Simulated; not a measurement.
```
! title: 5-layer 1T-SrCl2 (AA) in a perpendicular field
! method: plane-wave DFT, LDA, built-in PAW (and 1 further level or step)
! program: unnamed code
! settings of one run: cutoff 420 eV, 12×12×1 k-mesh, Fermi-Dirac occupations, smearing width 0.05 eV, 5 layers, stack 5-layer 1T-SrCl2 (AA), PAW set soft 2
! cost: 8 runs, 24 min in all on 4 threads of Arm Neoverse V1, shared host (the runs of this entry)
! notes: The program’s warnings: xc potential rough in thin density. Semilocal functionals give gaps that are too small, and excitons are not included. Spin-orbit coupling is left out.
! gap without field: 5.00 eV
! ionisation energy, upper face: 7.77 eV
! electron affinity, upper face: 2.77 eV
! equivalent conductor thickness, atoms held: 17.0 Å
CELL_PARAMETERS angstrom
4.31801 0.00000 0.00000
-2.15901 3.73951 0.00000
0.00000 0.00000 42.38472
ATOMIC_POSITIONS crystal
Cl 0.66667 0.33333 0.21234
Sr 0.00000 0.00000 0.24455
Cl 0.33333 0.66667 0.27685
Cl 0.66667 0.33333 0.34002
Sr 0.00000 0.00000 0.37232
Cl 0.33333 0.66667 0.40461
Cl 0.66667 0.33333 0.46770
Sr 0.00000 0.00000 0.50000
Cl 0.33333 0.66667 0.53230
Cl 0.66667 0.33333 0.59539
Sr 0.00000 0.00000 0.62768
Cl 0.33333 0.66667 0.65998
Cl 0.66667 0.33333 0.72315
Sr 0.00000 0.00000 0.75545
Cl 0.33333 0.66667 0.78766
```

[Logs are printed without paths, hosts, clocks, repeated set-up lines and the standing remarks that a program may print on its own settings, such as how far it seeks lower states.]

[Hosts, paths, dates, database ids (printed as entryN), source tags and the programs' standing remarks are cut or masked in the printed files.]

[Maps of the electrostatic potential energy from the program leave out the sawtooth potential of an applied field or a dipole correction, so their vacuum need not be flat; planar profiles and work functions include it.]
